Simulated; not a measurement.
## Simulated STM of V monolayer on Os(0001), started ferromagnetic

What would an STM show on V monolayer on Os(0001), started ferromagnetic at several biases?

Main program and level: unnamed code; plane-wave DFT, PBE, built-in PAW, in the first sound run; inputs show where later runs differ.

Report form: the programs' logs are mostly left out.

### Step 1. The structure

The cell holds 10 atoms: 8 Os and 2 V. Cell: a = 5.480 Å, b = 2.740 Å, c = 25.653 Å, α = 90.0°, β = 90.0°, γ = 60.0°. Vacuum lies along c.

### Step 2. Relaxation

The structure is relaxed first, because levels and dipoles at a surface follow the positions of the outer atoms.

input.yaml reads:

```yaml
crystal:
  lattice:
    - [5.48, 0.0, 0.0]
    - [1.37, 2.3729096064, 0.0]
    - [0.0, 0.0, 25.65292]
  atoms:
    - { symbol: Os, position: [0.0, 0.0, 0.3313462951] }
    - { symbol: Os, position: [0.5, 0.0, 0.3313462951] }
    - { symbol: Os, position: [0.33333333, 0.66666667, 0.4156731475] }
    - { symbol: Os, position: [0.83333333, 0.66666667, 0.4156731475] }
    - { symbol: Os, position: [0.0, 0.0, 0.5] }
    - { symbol: Os, position: [0.5, 0.0, 0.5] }
    - { symbol: Os, position: [0.33333333, 0.66666667, 0.5843268525] }
    - { symbol: Os, position: [0.83333333, 0.66666667, 0.5843268525] }
    - { symbol: V, position: [0.0, 0.0, 0.6686537049], spin: 3.0 }
    - { symbol: V, position: [0.5, 0.0, 0.6686537049], spin: 3.0 }
magnetization:
  spin_polarized: true
kpoints:
  mp_grid: { grid: [6, 12, 1] }
hamiltonian:
  xc: pbe
scf:
  occupations: { method: fermi_dirac, width: 0.1 }
  convergence: { dr2_threshold: 1.0e-08 }
efield:
  axis: 3
  dipole_correction: true
  ramp_position: 0.97
  ramp_width: 0.06
relax:
  f_tol: 0.015
  max_steps: 90
  constraints: [{ sites: [0, 1, 2, 3] }]
output:
  write_potential: true
  write_density: true
  volumetric_format: npy
```

Command:

```bash
> dft run input.yaml --threads 8 --pin off --max-ram 12288MiB --backend cpu --events-out ev --progress --plain --runs-dir out
```

The job ended after 3.9 min (8 threads of Arm Neoverse N1, shared host; peak memory 2.2 GiB).

The steps of the relaxation:

```
step  energy less that of the first step (eV)  largest force component (eV/Å)
   1                                   0.0000                          0.5923
   2                                  -0.0181                          0.2529
   3                                   0.0143                          0.5711
   4                                  -0.0315                          0.0146
```

Relaxation step 3 was tried and not accepted.

Forces are held to the 4 operations that the run works with; a distortion that breaks them can't arise in this run.

The atoms that moved most (Å):

```
atom     dx     dy      dz  length
 Os7  0.000  0.000   0.045   0.045
 Os8  0.000  0.000   0.045   0.045
 Os5  0.000  0.000  -0.014   0.014
 Os6  0.000  0.000  -0.014   0.014
```

Numbers from this step:

```
energy at zero smearing        : -96896.3954 eV
total moment                   : 2.090 μB
work function, upper face      : 4.468 eV
work function, lower face      : 5.340 eV
dipole along the normal        : 0.06270 e·Å
step between the vacuum levels : -0.8725 eV
```

Site moment by atom:

```
atom  site moment (μB)
 Os1            -0.010
 Os2            -0.010
 Os3             0.004
 Os4             0.004
 Os5             0.003
 Os6             0.003
 Os7            -0.026
 Os8            -0.026
  V9             0.776
 V10             0.776
```

The relaxation took 4 steps and lowered the energy by 0.032 eV; the largest force on the free atoms ends at 0.015 eV/Å.

The work function of the upper face is 4.47 eV.

### Step 3. Images and spectra

This step: plane-wave DFT, PBE, built-in PAW; Tersoff-Hamann images.

In the Tersoff-Hamann model the current follows the density of the states between the Fermi level and the bias, at the tip's place. That density is a faint tail, so the mesh is dense, empty bands are added and converged tightly, and narrow windows give the spectrum.

input.yaml reads:

```yaml
crystal:
  lattice:
    - [5.48, 0.0, 0.0]
    - [1.37, 2.3729096064, 0.0]
    - [0.0, 0.0, 25.65292]
  atoms:
    - { symbol: Os, position: [0.0, 0.0, 0.3313462951] }
    - { symbol: Os, position: [0.5, 0.0, 0.3313462951] }
    - { symbol: Os, position: [0.33333333, 0.66666667, 0.4156731475] }
    - { symbol: Os, position: [0.83333333, 0.66666667, 0.4156731475] }
    - { symbol: Os, position: [1.1e-09, -1.1e-09, 0.4994725745] }
    - { symbol: Os, position: [0.5000000011, -1.1e-09, 0.4994725745] }
    - { symbol: Os, position: [0.3333333351, 0.6666666649, 0.5860892046] }
    - { symbol: Os, position: [0.8333333351, 0.6666666649, 0.5860892046] }
    - { symbol: V, position: [-1.84e-08, 1.84e-08, 0.6687840008], spin: 3.0 }
    - { symbol: V, position: [0.4999999816, 1.84e-08, 0.6687840008], spin: 3.0 }
magnetization:
  spin_polarized: true
kpoints:
  mp_grid: { grid: [12, 24, 1] }
hamiltonian:
  xc: pbe
scf:
  occupations: { method: fermi_dirac, width: 0.05 }
  convergence: { dr2_threshold: 1.0e-09 }
  n_extra_bands: 22
efield:
  axis: 3
  dipole_correction: true
  ramp_position: 0.97
  ramp_width: 0.06
output:
  band_densities:
    - { e_range: [-0.2, 0] }
    - { e_range: [-0.7, 0] }
    - { e_range: [-1.5, 0] }
    - { e_range: [0, 0.2] }
    - { e_range: [0, 0.7] }
    - { e_range: [0, 1.5] }
    - { e_range: [-2.0, -1.8] }
    - { e_range: [-1.8, -1.6] }
    - { e_range: [-1.6, -1.4] }
    - { e_range: [-1.4, -1.2] }
    - { e_range: [-1.2, -1.0] }
    - { e_range: [-1.0, -0.8] }
    - { e_range: [-0.8, -0.6] }
    - { e_range: [-0.6, -0.4] }
    - { e_range: [-0.4, -0.2] }
    - { e_range: [0.2, 0.4] }
    - { e_range: [0.4, 0.6] }
    - { e_range: [0.6, 0.8] }
    - { e_range: [0.8, 1.0] }
    - { e_range: [1.0, 1.2] }
    - { e_range: [1.2, 1.4] }
    - { e_range: [1.4, 1.6] }
    - { e_range: [1.6, 1.8] }
    - { e_range: [1.8, 2.0] }
  band_residual_tolerance: 0.0001
  dos: { projected: true, e_range: [-5, 4] }
  write_potential: true
  write_density: true
  volumetric_format: npy
```

The job ended after 8.5 min (8 threads; peak memory 5.6 GiB).

This step gave:

- energy at zero smearing: -96896.3975 eV
- total moment: 2.281 μB
- work function, upper face: 4.398 eV
- work function, lower face: 5.337 eV
- dipole along the normal: 0.06745 e·Å
- decay constant at -0.2 V: 1.106 Å⁻¹
- decay constant at -0.7 V: 1.115 Å⁻¹
- decay constant at -1.5 V: 1.144 Å⁻¹
- decay constant at +0.2 V: 1.036 Å⁻¹
- decay constant at +0.7 V: 1.054 Å⁻¹
- decay constant at +1.5 V: 1.056 Å⁻¹
- step between the vacuum levels: -0.9386 eV

Tip height over the top atom over a1 and a2. Constant current at the density 9.820e-04 e/Å^3, sample bias +0.7 V, tip polarisation 0.4 along the up spin.

Ten even steps from '_' (2.987 Å) to '@' (3.007 Å):
```
____::++##%%%%**==..____::++##%%%%**==..
____::==##%%%%##==::____::==##%%%%##==::
::..::==##%%%%%%**--::..::==##%%%%%%**--
::::::==##%%@@%%##==::::::==##%%@@%%##==
==--==++##%%@@@@%%**==--==++##%%@@@@%%**
**====**##%%@@@@%%##**====**##%%@@@@%%##
****++**##%%@@@@@@%%****++**##%%@@@@@@%%
%%******%%%%@@@@@@%%%%******%%%%@@@@@@%%
%%%%####%%%%%%@@@@%%%%%%####%%%%%%@@@@%%
%%%%%%%%%%%%%%%%%%%%%%%%%%%%%%%%%%%%%%%%
%%%%%%%%%%%%%%%%%%%%%%%%%%%%%%%%%%%%%%%%
%%%%%%%%%%%%%%######%%%%%%%%%%%%%%######
**%%%%%%%%%%##********%%%%%%%%%%##******
****%%%%%%%%****====****%%%%%%%%****====
==**##%%%%%%**====--==**##%%%%%%**====--
::==**%%%%%%**==::::::==**%%%%%%**==::::
::--++##%%%%**==::..::--++##%%%%**==::..
__::==**%%%%**==::____::==**%%%%**==::__
__..==**%%%%##==::____..==**%%%%##==::__
____::**%%%%%%**::______::**%%%%%%**::__
```
Columns: a1 from 0 to 0.95; rows upwards: a2 from 0 to 0.95.

Tip height over the top atom over a1 and a2. Constant current at the density 1.770e-03 e/Å^3, sample bias +1.5 V, tip polarisation 0.4 along the up spin.

Ten even steps from '0' (2.981 Å) to '9' (3.026 Å):
```
99853124689985312468
99853113589985311358
88853112468885311246
78753101357875310135
67653100246765310024
56653100135665310013
34543100023454310002
23442100012344210001
23332110012333211001
22222211112222221111
22222222222222222222
22222223332222222333
33212234443321223444
53222245555322224555
64322245666432224566
76422246787642224678
87532246888753224688
98642246899864224689
98642235899864223589
99752225799975222579
```
Columns: a1 from 0 to 0.95; rows upwards: a2 from 0 to 0.95.

Tip height over the top atom over a1 and a2. Constant current at the density 1.114e-03 e/Å^3, sample bias -0.7 V, tip polarisation 0.4 along the up spin.

Ten even steps from '0' (2.981 Å) to '9' (3.018 Å):
```
00246775310024677531
00246776420024677642
11246887531124688753
21246898642124689864
32246899753224689975
43346899864334689986
54346899975434689997
64446799976444679997
65445789986544578998
65445678876544567887
65545677776554567777
65545566666554556666
55544555555554455555
44444444444444444444
34444443333444444333
23445443222344544322
12345542111234554211
01345543100134554310
01245653100124565310
00246664200024666420
```
Columns: a1 from 0 to 0.95; rows upwards: a2 from 0 to 0.95.

Tip height over the top atom over a1 and a2. Constant current at the density 1.687e-03 e/Å^3, sample bias -1.5 V, tip polarisation 0.4 along the up spin.

Ten even steps from '_' (2.964 Å) to '@' (3.020 Å):
```
____::++##%%%%**--..____::++##%%%%**--..
____::++##%%%%##++::____::++##%%%%##++::
....::++##%%@@%%**--....::++##%%@@%%**--
--::--++##%%@@%%##++--::--++##%%@@%%##++
==----++##%%@@@@%%**==----++##%%@@@@%%**
++====++##%%@@@@%%##++====++##%%@@@@%%##
**++++**##%%@@@@@@%%**++++**##%%@@@@@@%%
##******##%%@@@@@@%%##******##%%@@@@@@%%
%%########%%@@@@@@%%%%########%%@@@@@@%%
%%%%####%%%%%%%%%%%%%%%%####%%%%%%%%%%%%
%%%%%%%%%%%%%%%%%%%%%%%%%%%%%%%%%%%%%%%%
##%%%%%%%%%%##########%%%%%%%%%%########
**##%%%%%%####********##%%%%%%####******
++**##%%%%##**++++++++**##%%%%##**++++++
==++##%%%%##**++----==++##%%%%##**++----
--==**##%%##**==--::--==**##%%##**==--::
..--++##%%##**==::....--++##%%##**==::..
__::==**%%%%**==::____::==**%%%%**==::__
__..--**##%%##++::____..--**##%%##++::__
____--++##%%##++--______--++##%%##++--__
```
Columns: a1 from 0 to 0.95; rows upwards: a2 from 0 to 0.95.

Density over a1 and a2. Constant height 5 Å over the top atom, sample bias +0.7 V.

Ten even steps from '0' (1.88 × 1e-5 e/Å³) to '9' (1.90 × 1e-5 e/Å³):
```
01368987420136898742
11368997531136899753
22357898642235789864
33367898753336789875
54467898875446789887
66668898876666889887
77778899887777889988
88788998998878899899
98889998899888999889
99999998899999999889
99999988889999998888
89999987778999998777
78999987677899998767
68999986556899998655
57899976445789997644
36799976333679997633
24789975322478997532
13689986311368998631
02479986310247998631
01368986310136898631
```
Columns: a1 from 0 to 0.95; rows upwards: a2 from 0 to 0.95.

The local density of states 4 A over the top atom by energy, zero at the Fermi level; values in e/(Å³ eV):

```
energy (eV)  mean over the cell  over the first top atom  over the second top atom  over V (atom 9)  over Os (atom 7)
      -1.90              5.8e-6                   5.6e-6                    5.6e-6           5.6e-6            5.7e-6
      -1.70              4.1e-6                   3.9e-6                    3.9e-6           3.9e-6            4.2e-6
      -1.50              1.4e-5                   1.4e-5                    1.4e-5           1.4e-5            1.4e-5
      -1.30              4.2e-5                   4.0e-5                    4.0e-5           4.0e-5            4.3e-5
      -1.10              2.9e-5                   2.6e-5                    2.6e-5           2.6e-5            3.0e-5
      -0.90              4.7e-5                   4.5e-5                    4.5e-5           4.5e-5            4.8e-5
      -0.70              1.7e-4                   1.6e-4                    1.6e-4           1.6e-4            1.7e-4
      -0.50              2.4e-4                   2.4e-4                    2.4e-4           2.4e-4            2.5e-4
      -0.30              9.6e-5                   9.3e-5                    9.3e-5           9.3e-5            9.7e-5
      -0.10              8.1e-5                   8.0e-5                    8.0e-5           8.0e-5            8.3e-5
       0.10              3.0e-4                   2.9e-4                    2.9e-4           2.9e-4            3.0e-4
       0.30              3.3e-4                   3.2e-4                    3.2e-4           3.2e-4            3.3e-4
       0.50              1.3e-4                   1.3e-4                    1.3e-4           1.3e-4            1.3e-4
       0.70              1.0e-4                   1.0e-4                    1.0e-4           1.0e-4            1.0e-4
       0.90              1.4e-4                   1.4e-4                    1.4e-4           1.4e-4            1.4e-4
       1.10              1.2e-4                   1.2e-4                    1.2e-4           1.2e-4            1.2e-4
       1.30              1.4e-4                   1.4e-4                    1.4e-4           1.4e-4            1.3e-4
       1.50              9.8e-5                   1.1e-4                    1.1e-4           1.1e-4            9.2e-5
       1.70              1.4e-4                   1.5e-4                    1.5e-4           1.5e-4            1.3e-4
       1.90              1.6e-4                   1.7e-4                    1.7e-4           1.7e-4            1.5e-4
```

Spin polarisation of the vacuum states at 4 A against energy, zero at the Fermi level:

```
energy (eV)  mean over the cell  over the first top atom  over the second top atom  over V (atom 9)  over Os (atom 7)
      -1.90              -0.263                   -0.282                    -0.282           -0.282            -0.258
      -1.70               0.290                    0.266                     0.266            0.266             0.302
      -1.50               0.811                    0.812                     0.812            0.812             0.812
      -1.30               0.891                    0.889                     0.889            0.889             0.893
      -1.10               0.570                    0.538                     0.538            0.538             0.583
      -0.90               0.581                    0.580                     0.580            0.580             0.584
      -0.70               0.640                    0.650                     0.650            0.650             0.637
      -0.50               0.600                    0.611                     0.611            0.611             0.599
      -0.30               0.558                    0.579                     0.579            0.579             0.549
      -0.10               0.639                    0.656                     0.656            0.656             0.620
       0.10              -0.768                   -0.774                    -0.774           -0.774            -0.765
       0.30              -0.819                   -0.824                    -0.824           -0.824            -0.816
       0.50              -0.363                   -0.349                    -0.349           -0.349            -0.374
       0.70               0.701                    0.750                     0.750            0.750             0.673
       0.90             -0.0243                   0.0135                    0.0135           0.0135           -0.0502
       1.10              -0.212                   -0.174                    -0.174           -0.174            -0.233
       1.30              -0.259                   -0.229                    -0.229           -0.229            -0.274
       1.50               0.120                    0.156                     0.156            0.156            0.0989
       1.70               0.139                    0.172                     0.172            0.172             0.118
       1.90               0.345                    0.324                     0.324            0.324             0.375
```

States from -1.5 to 0 eV. Planar mean of the window's density against height over the top atom:

```
height over the top atom (Å)  planar mean of the window's density (e/Å³)
                        1.50                                      0.0310
                        1.75                                      0.0194
                        2.00                                      0.0118
                        2.25                                     0.00705
                        2.50                                     0.00413
                        2.75                                     0.00239
                        3.00                                     0.00137
                        3.25                                      7.9e-4
                        3.50                                      4.5e-4
                        3.75                                      2.5e-4
                        4.00                                      1.4e-4
                        4.25                                      8.1e-5
                        4.50                                      4.5e-5
                        4.75                                      2.5e-5
                        5.00                                      1.4e-5
                        5.25                                      7.8e-6
                        5.50                                      4.3e-6
                        5.75                                      2.4e-6
                        6.00                                      1.3e-6
                        6.25                                      7.2e-7
                        6.50                                      4.0e-7
                        6.75                                      2.2e-7
```

Projected DOS per atom over height of the atomic layer and energy from the Fermi level. Layers: Os2 Os2 Os2 Os2 V2 from below.

Ten even steps from '0' (0.25 states/eV) to '9' (2.59 states/eV), each cell a mean:
```
00001
00012
11248
24448
35437
33325
43215
32216
21118
31126
31139
41236
31223
42342
73432
95541
34551
33340
32340
12230
33230
34460
```
Columns: height of the atomic layer (Å) from 8.5 to 17.2; rows upwards: energy from the Fermi level (eV) from -4.97 to 3.57.

Site moment by atom:

```
atom  site moment (μB)
 Os1            -0.012
 Os2            -0.012
 Os3             0.008
 Os4             0.008
 Os5             0.000
 Os6             0.000
 Os7            -0.034
 Os8            -0.034
  V9             0.852
 V10             0.852
```

Spin density in the ca plane at fractional y = 0.000, with atoms of Os and V within 0.2 Å of it.

Values in units of 1e-1 e/Å³, 8 rows by 16 columns, each cell a mean:
```
0.0 0.0 0.0 0.0 0.0 0.0 0.0 0.0 1.1 3.1 0.3 0.0 0.0 0.0 0.0 0.0
0.0 0.0 0.0 0.0 0.0 0.0 0.0 0.0 0.2 0.6 0.3 0.0 0.0 0.0 0.0 0.0
0.0 0.0 0.0 0.0 0.0 0.0 0.0 0.0 0.3 0.9 0.3 0.0 0.0 0.0 0.0 0.0
0.0 0.0 0.0 0.0 0.0 0.0 0.0 0.0 1.6 4.3 0.3 0.0 0.0 0.0 0.0 0.0
0.0 0.0 0.0 0.0 0.0 0.0 0.0 0.0 1.1 3.1 0.3 0.0 0.0 0.0 0.0 0.0
0.0 0.0 0.0 0.0 0.0 0.0 0.0 0.0 0.2 0.6 0.3 0.0 0.0 0.0 0.0 0.0
0.0 0.0 0.0 0.0 0.0 0.0 0.0 0.0 0.3 0.9 0.3 0.0 0.0 0.0 0.0 0.0
0.0 0.0 0.0 0.0 0.0 0.0 0.0 0.0 1.6 4.3 0.3 0.0 0.0 0.0 0.0 0.0
```
Columns run along c (16.0 Å, from fractional 0.32 to 0.94 of the cell), rows up along a (5.5 Å). Atoms in or near the plane, at fractional coordinates: Os at (0.33, 0.00), Os at (0.33, 0.50), Os at (0.50, 0.00), Os at (0.50, 0.50), V at (0.67, 0.00), V at (0.67, 0.50).

Band density in the ca plane at fractional y = 0.000, with atoms of Os and V within 0.2 Å of it.

Ten steps, logarithmic in the rise over the least value, from '0' (0.00 Å⁻³) to '9' (0.25 Å⁻³), each cell a mean:
```
55553101001345432111113589753110000000000000
55542112212345431122223466542110000000000000
23321122221223211233332334432110000000000000
12111233321112211243332233332110000000000000
33321122221223211233332344432110000000000000
55542112212345431122223467542110000000000000
55553101001345432111113589753110000000000000
55553000001344432100013689853110000000000000
55553111112345431111123578642110000000000000
44432122222234321222333345432110000000000000
22211233321122211233332234332110000000000000
22211233321122211233332234332110000000000000
44432122222234321222333355432110000000000000
55553111112345431111123578642110000000000000
55553000001344432100013689853110000000000000
```
Columns run along c (16.0 Å, from fractional 0.32 to 0.94 of the cell), rows up along a (5.5 Å). Atoms in or near the plane, at fractional coordinates: Os at (0.33, 0.00), Os at (0.33, 0.50), Os at (0.50, 0.00), Os at (0.50, 0.50), V at (0.67, 0.00), V at (0.67, 0.50).

Band density in the ca plane at fractional y = 0.000, with atoms of Os and V within 0.2 Å of it.

Ten steps, logarithmic in the rise over the least value, from '0' (0.0 Å⁻³) to '9' (1.3 Å⁻³), each cell a mean:
```
55553101112344432111123589752110000000000000
45542112212344431122223466542110000000000000
33321123221222211233332334432110000000000000
22211133321111111244332233432210000000000000
33321123221222211233332334432110000000000000
45542112212344431122223467542110000000000000
55553101112344432111123589752110000000000000
55553001001344432111123689853110000000000000
55553111112344431112223578642110000000000000
44432122222233321233333345432110000000000000
22211123321112111244332234432210000000000000
22221123321122111244332234432210000000000000
44432122222233321223333345532110000000000000
55553111112344431111223578642110000000000000
55553001001344432111123689853110000000000000
```
Columns run along c (16.0 Å, from fractional 0.32 to 0.94 of the cell), rows up along a (5.5 Å). Atoms in or near the plane, at fractional coordinates: Os at (0.33, 0.00), Os at (0.33, 0.50), Os at (0.50, 0.00), Os at (0.50, 0.50), V at (0.67, 0.00), V at (0.67, 0.50).

By hand: a state at energy E under a flat barrier decays with κ = 0.512 √(barrier in eV) Å⁻¹. For the window at +0.2 V the mean barrier is 4.40 − (+0.10) = 4.30 eV, so κ = 1.06 Å⁻¹ for states at the zone centre; the fit gives 1.04 Å⁻¹. It is smaller, as where the barrier has not reached its full height so near the surface.

Over the biases and setpoints the corrugation runs from 0.0013 to 0.062 Å.

(Continued in part 2 of 3.)

[Logs are printed without paths, hosts, clocks, repeated set-up lines and the standing remarks that a program may print on its own settings, such as how far it seeks lower states.]

[Hosts, paths, dates, database ids (printed as entryN), source tags and the programs' standing remarks are cut or masked in the printed files.]
